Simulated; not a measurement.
## Scatterers in a linear Tc chain

Aim: how strongly do single defects scatter electrons in this chain?

Main program and level: unnamed code; DFT PBEsol, plane waves, PAW; relaxation of a chain's period, in the first sound run; inputs show where later runs differ.

## 1. The starting structure

The cell holds 1 atom: 1 Tc. Cell: a = 7.500 Å, b = 7.500 Å, c = 2.734 Å, α = 90.0°, β = 90.0°, γ = 90.0°. Vacuum lies along a and b. The structure's axis is c.

## 2. The relaxed wire

Band widths follow the bond lengths, so the chain is relaxed first. The atoms and the third cell vector are free; the box across stays fixed as vacuum. Moments are seeded so that a magnetic state can form if it lies lower. A Fermi-Dirac smearing is set since the result may be a metal. The pressure printed is a third of the stress's trace over the whole box, vacuum included; only the stress along the axis is relaxed.

Contents of input.yaml:

```yaml
crystal:
  lattice:
    - [7.5, 0.0, 0.0]
    - [0.0, 7.5, 0.0]
    - [0.0, 0.0, 2.7342]
  atoms:
    - { symbol: Tc, position: [0.5, 0.5, 0.0], spin: 2.0 }
magnetization:
  spin_polarized: true
kpoints:
  mp_grid: { grid: [1, 1, 30] }
scf:
  occupations: { method: fermi_dirac, width: 0.05 }
hamiltonian:
  xc: pbesol
relax:
  cell: { fix: [a, b, alpha, beta, gamma] }
  max_steps: 60
```

Command:

```sh
> dft run input.yaml --threads 4 --pin off --max-ram 8192MiB --backend cpu --events-out ev --progress --plain --runs-dir out
```

Numbers of over 12 decimals in the logs are rounded to 6 here.

Output:

```text
Engine: dft, x86_64-unknown-linux-gnu
Pseudopotentials: kind: paw
Pseudopotential: Tc, paw, valence charge 15, recommended cutoff 500 eV (normal), Tc.paw
Functional definition: PBEsol
  exchange = pbesol_x
  correlation = pbesol_c
Crystal: 1 atoms, lattice volume = 153.799 Å³
Basis set: ecut = 500 eV, 3865 PW (Γ), exchange–correlation on 120×120×40 points (8 copies of the dense FFT grid, shifted against one another)
Bands: 13, of which v1, the nominal top of the filled ones, is band 8 counted from 1 (7 counted from 0)
Symmetry: 16 space group operations
Space group: P4/mmm (ITA 123), of the structure as read, at distance tolerance 5.4e-5 Å
Magnetic group: BNS 123.339 (UNI 999), of the structure as read, at distance tolerance 5.4e-5 Å
k-points: 16 of 30
Non-local potential: Tc, projectors of the file, l = 0: 3, l = 1: 3, l = 2: 2, l = 3: 2
PAW form: soft (Blöchl's): semilocal exchange-correlation on the pseudo side does not see the compensation charge
PAW frozen core: Tc, regenerated for the run's functional, and the local potential with it (the file was generated under x = pbe(κ = 0.804, μ = 0.219515), c = pbe(β = 0.066725))
PAW one-centre angular grid: Tc, 590 points (default); XC on 64 Gauss nodes
Initial density: superposition of atomic densities (neutral atoms: chi_scale 0, normalization atom)
Starting moments: Σ|m| = 2 μB on 1 of 1 site
Initial wavefunctions: pseudopotential atomic-orbital guess
Functional: x = pbesol(κ = 0.804, μ = 0.123457), c = pbesol(β = 0.046)
SCF iter   1: F=—  HF=-5331.494321 eV  |F-HF|=—  |Δ(HF+E_count)|=         —  Δρ=1.89e-2 (↑1.75e-2 ↓1.89e-2)  dr2=1.29e0  dr2_m=3.33e-1  M=2.537 μB ∫|m|=2.537 μB  β_m=0.30  ethr=3.10e-3  ⟨swp⟩=5.6  Hψ=2248  notcnv=0
Mixer restart at iter 1: flushing history
preconditioner: auto → LDOS  [metal: Δε(μ)=0.060 eV  Ē_g=4.716 eV  σ=0.050 eV  W_gap=0.29  n_scr=12 (ndim 8)  ℏωp=7.9 eV  f_vac=0.616  D(μ)=4.31/eV (n_scr^D=20)]
spin=Collinear: LDOS preconditioning applied to the charge; magnetization (m = ρ↑ − ρ↓) channel mixes plain (no charge-response kernel on spin).
SCF iter   2: F=—  HF=-5331.591769 eV  |F-HF|=—  |Δ(HF+E_count)|=   9.74e-2  Δρ=1.33e-2 (↑1.28e-2 ↓1.33e-2)  dr2=6.67e-1  dr2_m=1.76e-1  M=2.665 μB ∫|m|=2.665 μB  β_m=0.65  ethr=3.10e-3  ⟨swp⟩=2.2  Hψ=840  notcnv=0  defer=2
SCF iter   3: F=—  HF=-5331.774429 eV  |F-HF|=—  |Δ(HF+E_count)|=   1.83e-1  Δρ=5.72e-3 (↑5.72e-3 ↓5.16e-3)  dr2=5.99e-2  dr2_m=3.28e-2  M=3.212 μB ∫|m|=3.212 μB  β_m=0.82  ethr=3.10e-3  ⟨swp⟩=2.9  Hψ=815  notcnv=0  defer=2
SCF iter   4: F=—  HF=-5331.908019 eV  |F-HF|=—  |Δ(HF+E_count)|=         —  Δρ=5.86e-3 (↑5.86e-3 ↓4.35e-3)  dr2=2.58e-2  dr2_m=3.20e-2  M=3.741 μB ∫|m|=3.741 μB  β_m=0.82  ethr=3.99e-4  ⟨swp⟩=3.4  Hψ=1046  notcnv=0  defer=4
Mixer restart at iter 4: flushing history
SCF iter   5: F=—  HF=-5331.904303 eV  |F-HF|=—  |Δ(HF+E_count)|=   3.72e-3  Δρ=1.88e-3 (↑1.88e-3 ↓1.10e-3)  dr2=3.31e-3  dr2_m=2.79e-3  M=3.780 μB ∫|m|=3.780 μB  β_m=0.91  ethr=1.72e-4  ⟨swp⟩=2.6  Hψ=774  notcnv=0  defer=4
SCF iter   6: F=—  HF=-5331.904486 eV  |F-HF|=—  |Δ(HF+E_count)|=   1.83e-4  Δρ=5.72e-4 (↑5.72e-4 ↓2.60e-4)  dr2=8.58e-4  dr2_m=1.55e-4  M=3.814 μB ∫|m|=3.814 μB  β_m=0.90  ethr=2.20e-5  ⟨swp⟩=2.2  Hψ=637  notcnv=0  defer=4
SCF iter   7: F=—  HF=-5331.904426 eV  |F-HF|=—  |Δ(HF+E_count)|=   5.95e-5  Δρ=1.39e-4 (↑1.39e-4 ↓1.18e-4)  dr2=2.33e-5  dr2_m=1.79e-5  M=3.814 μB ∫|m|=3.814 μB  β_m=0.95  ethr=5.72e-6  ⟨swp⟩=2.2  Hψ=727  notcnv=0  defer=4
SCF iter   8: F=—  HF=-5331.904444 eV  |F-HF|=—  |Δ(HF+E_count)|=   1.77e-5  Δρ=2.47e-5 (↑2.47e-5 ↓2.07e-5)  dr2=3.41e-6  dr2_m=4.54e-8  M=3.813 μB ∫|m|=3.813 μB  β_m=0.92  ethr=1.56e-7  ⟨swp⟩=2.5  Hψ=794  notcnv=0  defer=4
SCF iter   9: F=—  HF=-5331.904445 eV  |F-HF|=—  |Δ(HF+E_count)|=   5.55e-7  Δρ=4.45e-6 (↑4.45e-6 ↓2.65e-6)  dr2=7.40e-8  dr2_m=6.89e-9  M=3.813 μB ∫|m|=3.813 μB  β_m=0.96  ethr=2.28e-8  ⟨swp⟩=2.2  Hψ=633  notcnv=0  defer=4
SCF iter  10: F=-5331.904445 eV  HF=-5331.904445 eV  |F-HF|=1.49e-9  |Δ(HF+E_count)|=   5.61e-8  Δρ=1.22e-6 (↑1.22e-6 ↓4.20e-7)  dr2=2.16e-9  dr2_m=8.19e-10  M=3.813 μB ∫|m|=3.813 μB  ethr=4.93e-10  ⟨swp⟩=2.2  Hψ=1375  notcnv=0
SCF 1 converged in 10 iterations: F = -5331.904445 eV  dr2 = 2.16e-9
  greatest PAW one-centre occupation: 0.990 electrons in one spin orbital (limit 2), on the Tc atom at site 0 (counted from 0), in its partial waves of l = 0
relax step   1: F+E_penalty+E_count = -5331.90444482 eV  Δ(F+E_penalty+E_count) = +0.000e0 eV  max|allowed force component| = 0.000e0 eV/Å  Δτ_max = 0.0000 Å  P = -1.582 GPa  Ω = 153.799 Å³  fix = [a, b, alpha, beta, gamma]  reactions: a -0.142, b -0.142 GPa  (10 SCF iters, dr2 threshold 1.00e-7 eV, accepted)
Crystal: 1 atoms, lattice volume = 146.301 Å³
Basis set: ecut = 500 eV, 3745 PW (Γ), exchange–correlation on 120×120×40 points (8 copies of the dense FFT grid, shifted against one another)
Initial density: handed on by an earlier stage of this run
Starting moments: Σ|m| = 2 μB on 1 of 1 site; this step starts from the density that it was given
Initial wavefunctions: those handed on with the density
iter 1 solved again at ethr=1.08e-4 eV; its pass at ethr=3.10e-3 eV (dr2=1.62e-2 eV) is discarded
SCF iter   1: F=—  HF=-5332.137912 eV  |F-HF|=—  |Δ(HF+E_count)|=         —  Δρ=6.79e-3 (↑6.79e-3 ↓4.44e-3)  dr2=1.70e-2  dr2_m=3.74e-2  M=3.462 μB ∫|m|=3.462 μB  β_m=0.30  ethr=1.08e-4  ⟨swp⟩=1.0  Hψ=2923  notcnv=0
preconditioner: auto → LDOS  [metal: Δε(μ)=0.061 eV  Ē_g=5.072 eV  σ=0.050 eV  W_gap=0.29  n_scr=12 (ndim 8)  ℏωp=8.1 eV  f_vac=0.660  D(μ)=2.43/eV (n_scr^D=12)]
spin=Collinear: LDOS preconditioning applied to the charge; magnetization (m = ρ↑ − ρ↓) channel mixes plain (no charge-response kernel on spin).
SCF iter   2: F=—  HF=-5332.129391 eV  |F-HF|=—  |Δ(HF+E_count)|=   8.52e-3  Δρ=4.76e-3 (↑4.76e-3 ↓3.22e-3)  dr2=7.57e-3  dr2_m=1.90e-2  M=3.457 μB ∫|m|=3.457 μB  β_m=0.65  ethr=1.08e-4  ⟨swp⟩=2.2  Hψ=542  notcnv=0
SCF iter   3: F=—  HF=-5332.122492 eV  |F-HF|=—  |Δ(HF+E_count)|=   6.90e-3  Δρ=5.21e-4 (↑5.21e-4 ↓3.65e-4)  dr2=1.85e-4  dr2_m=1.93e-4  M=3.425 μB ∫|m|=3.425 μB  β_m=0.75  ethr=5.05e-5  ⟨swp⟩=2.3  Hψ=769  notcnv=0
SCF iter   4: F=—  HF=-5332.122750 eV  |F-HF|=—  |Δ(HF+E_count)|=   2.58e-4  Δρ=1.45e-4 (↑1.45e-4 ↓1.05e-4)  dr2=3.63e-5  dr2_m=1.34e-5  M=3.412 μB ∫|m|=3.412 μB  β_m=0.87  ethr=1.24e-6  ⟨swp⟩=2.5  Hψ=757  notcnv=0
[...]
relax step   5: F+E_penalty+E_count = -5332.91277276 eV  Δ(F+E_penalty+E_count) = -2.820e-1 eV  max|allowed force component| = 0.000e0 eV/Å  Δτ_max = 0.0000 Å  P = -1.293 GPa  Ω = 123.808 Å³  energy of the carried Pulay correction = +6.096e-4 eV  fix = [a, b, alpha, beta, gamma]  reactions: a -0.222, b -0.222 GPa  (12 SCF iters, dr2 threshold 1.00e-7 eV, accepted)
[...]
relax step   6: F+E_penalty+E_count = -5332.86487683 eV  Δ(F+E_penalty+E_count) = +4.790e-2 eV  max|allowed force component| = 0.000e0 eV/Å  Δτ_max = 0.0000 Å  P = +1.965 GPa  Ω = 116.310 Å³  energy of the carried Pulay correction = +7.750e-4 eV  fix = [a, b, alpha, beta, gamma]  (8 SCF iters, dr2 threshold 1.00e-7 eV, rejected (line search))
[...]
relax step   7: F+E_penalty+E_count = -5332.94666351 eV  Δ(F+E_penalty+E_count) = -3.389e-2 eV  max|allowed force component| = 0.000e0 eV/Å  Δτ_max = 0.0000 Å  P = -0.341 GPa  Ω = 121.174 Å³  energy of the carried Pulay correction = +6.670e-4 eV  fix = [a, b, alpha, beta, gamma]  reactions: a -0.224, b -0.224 GPa  (10 SCF iters, accepted)
[...]
relax step   8: F+E_penalty+E_count = -5332.94750719 eV  Δ(F+E_penalty+E_count) = -8.437e-4 eV  max|allowed force component| = 0.000e0 eV/Å  Δτ_max = 0.0000 Å  P = -0.125 GPa  Ω = 120.645 Å³  energy of the carried Pulay correction = +6.786e-4 eV  fix = [a, b, alpha, beta, gamma]  reactions: a -0.225, b -0.225 GPa  (7 SCF iters, dr2 threshold 1.00e-7 eV, accepted)
[...]
relax step   9: F+E_penalty+E_count = -5332.94751982 eV  Δ(F+E_penalty+E_count) = -1.263e-5 eV  max|allowed force component| = 0.000e0 eV/Å  Δτ_max = 0.0000 Å  P = -0.150 GPa  Ω = 120.705 Å³  energy of the carried Pulay correction = +6.773e-4 eV  fix = [a, b, alpha, beta, gamma]  reactions: a -0.225, b -0.225 GPa  (6 SCF iters, dr2 threshold 1.40e-8 eV, accepted)
Basis set: ecut = 500 eV, 3055 PW (Γ), exchange–correlation on 120×120×32 points (8 copies of the dense FFT grid, shifted against one another)
Initial wavefunctions: pseudopotential atomic-orbital guess (no wavefunctions were taken with the density)
iter 1 solved again at ethr=1.42e-7 eV; its pass at ethr=3.10e-3 eV (dr2=2.13e-5 eV) is discarded
SCF iter   1: F=—  HF=-5332.947256 eV  |F-HF|=—  |Δ(HF+E_count)|=         —  Δρ=3.53e-5 (↑3.53e-5 ↓3.53e-5)  dr2=1.00e-6  dr2_m=7.79e-12  M=-0.000 μB ∫|m|=0.000 μB  β_m=0.65  ethr=1.42e-7  ⟨swp⟩=3.8  Hψ=3666  notcnv=0
preconditioner: auto → Resta (q_TF=auto, 1.927 Å⁻¹)  ε∞=2.9  [insulator: Δε(μ)=0.229 eV  Ē_g=6.560 eV  σ=0.050 eV  W_gap=0.74  n_scr=20 (ndim 8)  ℏωp=8.9 eV  f_vac=0.661  D(μ)=1.44/eV (n_scr^D=8)  ε∞_Penn≈2.9  vacuum switching on, ρ_ref=3.1e-3 e/Å³]
spin=Collinear: Resta preconditioning applied to the charge; magnetization (m = ρ↑ − ρ↓) channel mixes plain (no charge-response kernel on spin).
SCF iter   2: F=—  HF=-5332.947256 eV  |F-HF|=—  |Δ(HF+E_count)|=   7.73e-7  Δρ=1.26e-5 (↑1.26e-5 ↓1.26e-5)  dr2=1.26e-7  dr2_m=1.89e-12  M=-0.000 μB ∫|m|=0.000 μB  β_m=0.51  ethr=6.69e-9  ⟨swp⟩=2.8  Hψ=648  notcnv=0
SCF iter   3: F=—  HF=-5332.947256 eV  |F-HF|=—  |Δ(HF+E_count)|=   4.99e-7  Δρ=6.43e-6 (↑6.42e-6 ↓6.43e-6)  dr2=4.38e-8  dr2_m=8.54e-13  M=-0.000 μB ∫|m|=0.000 μB  β_m=0.75  ethr=8.40e-10  ⟨swp⟩=2.1  Hψ=528  notcnv=0
SCF iter   4: F=—  HF=-5332.947256 eV  |F-HF|=—  |Δ(HF+E_count)|=   3.39e-7  Δρ=1.42e-6 (↑1.41e-6 ↓1.42e-6)  dr2=1.38e-8  dr2_m=1.06e-13  M=-0.000 μB ∫|m|=0.000 μB  β_m=0.88  ethr=2.92e-10  ⟨swp⟩=2.9  Hψ=644  notcnv=0
SCF iter   5: F=—  HF=-5332.947257 eV  |F-HF|=—  |Δ(HF+E_count)|=   3.04e-8  Δρ=3.48e-7 (↑3.48e-7 ↓3.46e-7)  dr2=6.77e-10  dr2_m=1.64e-14  M=0.000 μB ∫|m|=0.000 μB  β_m=0.92  ethr=9.18e-11  ⟨swp⟩=2.0  Hψ=622  notcnv=0
SCF iter   6: F=—  HF=-5332.947256 eV  |F-HF|=—  |Δ(HF+E_count)|=   2.85e-8  Δρ=7.93e-8 (↑7.93e-8 ↓7.81e-8)  dr2=2.53e-11  dr2_m=7.50e-16  M=-0.000 μB ∫|m|=0.000 μB  β_m=0.96  ethr=4.51e-12  ⟨swp⟩=2.1  Hψ=624  notcnv=0
SCF iter   7: F=—  HF=-5332.947256 eV  |F-HF|=—  |Δ(HF+E_count)|=  9.37e-11  Δρ=1.47e-8 (↑1.42e-8 ↓1.47e-8)  dr2=2.62e-12  dr2_m=1.92e-16  M=-0.000 μB ∫|m|=0.000 μB  β_m=0.98  ethr=1.00e-12  ⟨swp⟩=2.0  Hψ=514  notcnv=0
SCF iter   8: F=-5332.947256 eV  HF=-5332.947256 eV  |F-HF|=0.00e0  |Δ(HF+E_count)|=  3.64e-12  Δρ=2.54e-9 (↑2.47e-9 ↓2.54e-9)  dr2=5.72e-14  dr2_m=2.61e-18  M=-0.000 μB ∫|m|=0.000 μB  ethr=1.00e-12  ⟨swp⟩=3.9  Hψ=1494  notcnv=0
the starting moments were not kept: the SCF closed with an absolute magnetisation of 3.2e-9 μB, where they sum to 2 μB in size (1 site). That is at most 0.1 of that sum. Measured as dr2_m measures the in/out step, that magnetisation stands 3.7e-18 eV from none, at or under the dr2_threshold of 1.0e-11 eV: it is no larger than a step whose dr2_m would equal this threshold.
SCF 10 converged in 8 iterations: F = -5332.947256 eV  dr2 = 5.72e-14
relax step  10: F+E_penalty+E_count = -5332.94725648 eV  Δ(F+E_penalty+E_count) = +2.633e-4 eV  max|allowed force component| = 0.000e0 eV/Å  Δτ_max = 0.0000 Å  P = -0.151 GPa  Ω = 120.705 Å³  fix = [a, b, alpha, beta, gamma]  reactions: a -0.225, b -0.225 GPa  stress off target by 2.64e-3 GPa on what of the cell is left free  SCF on the basis re-selected at this cell (its energy is not comparable with the rows above)  (8 SCF iters)
basis re-selected at this cell: Δ(F+E_penalty+E_count) = +2.633e-4 eV, ΔP = -0.001 GPa vs the last step (what re-selecting the basis moved, of the pressure what is left beyond the Pulay correction that the steps carried, after the strain that the cell walked since its last selection, with what the two solves' SCF thresholds leave and, on support functions, any second-order correction that the steps lacked; it is no measure of the basis error at this ecutwfc). The dense FFT grid was sized anew with the basis: this SCF ran on 60×60×16 points, the steps before it on 60×60×20, so part of this shift can come from that change (see relax.cell in the input reference). [rest of the remark cut]
SCF converged after 8 iterations
Magnetization: -0.0000 μB (7.5000 up, 7.5000 down)
Absolute magnetization: 0.0000 μB (∫|ρ↑−ρ↓|, with the PAW one-centre terms)
Spin contamination: 0.0000 ħ² per cell (⟨S²⟩ above its minimum at these occupations)
Per-site moments (μB) at R_I (Å): [(-1.8317072059793876e-9, 0.885173)]
Free energy (F): -5332.947256 eV
Harris-Foulkes:  -5332.947256 eV  (|F-HF|=0.00e0)
Internal energy: -5332.934816 eV  (E = F + TS)
E sigma→0 (E₀):  -5332.941036 eV
Entropy (-TS):   -0.012440 eV (-12.440 meV/atom)
Fermi energy:    -1.647640 eV
--- Per-component energies (eV) ---
  E_band       = -404.023332
  E_kinetic    = 627.295066
  E_local      = -4153.099324  (includes V_loc(G=0)·N_el)
  E_nonlocal   = 289.661006
  E_hartree    = 1621.751170
  E_xc         = -234.400615
  E_vxc        = -289.352251  (∫ρ·V_xc dr)
  E_paw        = -3219.983786  (= ΣΔE_a)
  E_vpaw       = -122.030175  (= ΣTr[D̂ρ^β])
  E_aug_tail   = -0.000012  (compensation charges beyond the density's cutoff)
  E_ewald      = -264.385167
  E_core_change = 0.226845  (= ΣΔE_core)
  E_smearing   = -0.012440  (= −TS)
  E_closure    = -0.000000  (closes the sum)
  Σ components = -5332.947256   (vs F -5332.947256, Δ=0.00e0)
--- Forces (eV/Å), atoms counted from 1 ---
  atom   1  Tc     0.00000000     0.00000000     0.00000000
  max |Σ_I F_I| component: 3.79e-29 eV/Å
--- Stress (GPa, compression-positive) ---
       -0.225498       0.000000       0.000000
        0.000000      -0.225498       0.000000
        0.000000       0.000000      -0.002636
  P = ⅓ Tr σ = -0.1512 GPa (-1.512 kbar)
--- Relaxed structure (9 steps of the walk, 8 accepted, 1 SCFs on fresh bases) ---
  F+E_penalty+E_count = -5332.94725648 eV   max|allowed force component| = 0.000e0 eV/Å   (the final SCF, on the basis selected at the relaxed cell)
  cell:  # Å, volume = 120.7054 Å³
    - [7.5, 0.0, 0.0]
    - [0.0, 7.5, 0.0]
    - [0.0, 0.0, 2.145874]
  atoms:
    - { symbol: Tc, position: [0.5, 0.5, 0.0] }
```

It took 6.4 s on 4 threads of AMD EPYC 9R45, shared host; peak memory 0.53 GiB.

Relaxation path:

```tsv
step	energy less that of the first step (eV)	largest force component (eV/Å)	pressure (GPa)	volume (Å³)
1	0.0000	0.0000	-1.58	153.80
2	-0.2184	0.0000	-1.71	146.30
3	-0.4808	0.0000	-2.02	138.80
4	-0.7263	0.0000	-1.52	131.31
5	-1.0083	0.0000	-1.29	123.81
6	-0.9604	0.0000	1.96	116.31
7	-1.0422	0.0000	-0.34	121.17
8	-1.0431	0.0000	-0.12	120.64
9	-1.0431	0.0000	-0.15	120.71
10*	-1.0428	0.0000	-0.15	120.71
```

Relaxation steps marked * repeat the geometry before them on a plane-wave basis chosen anew for their cell, so energy and pressure can jump there. Relaxation step 6 was tried and not accepted.

```tsv
cell as run	before	after	change
c (Å)	2.734	2.146	-21.5 %
```

The relaxed structure:

```
Tc
1.0
     7.50000    0.00000    0.00000
     0.00000    7.50000    0.00000
     0.00000    0.00000    2.14587
Tc
1
Direct
  0.50000 0.50000 0.00000
```

This step gave:

| Property | Result |
| --- | --- |
| energy at zero smearing | -5332.9410 eV |
| cell length along the wire | 2.146 Å |

The cell's length comes to 2.146 Å with no moment. That is -22 % against the start, more than a small adjustment.

The cell shrank by 21.5 % in its periodic edges.

(Continued in part 2 of 7.)

[Logs are printed without paths, hosts, clocks, repeated set-up lines and the standing remarks that a program may print on its own settings, such as how far it seeks lower states.]

[Hosts, paths, dates, database ids (printed as entryN), source tags and the programs' standing remarks are cut or masked in the printed files.]
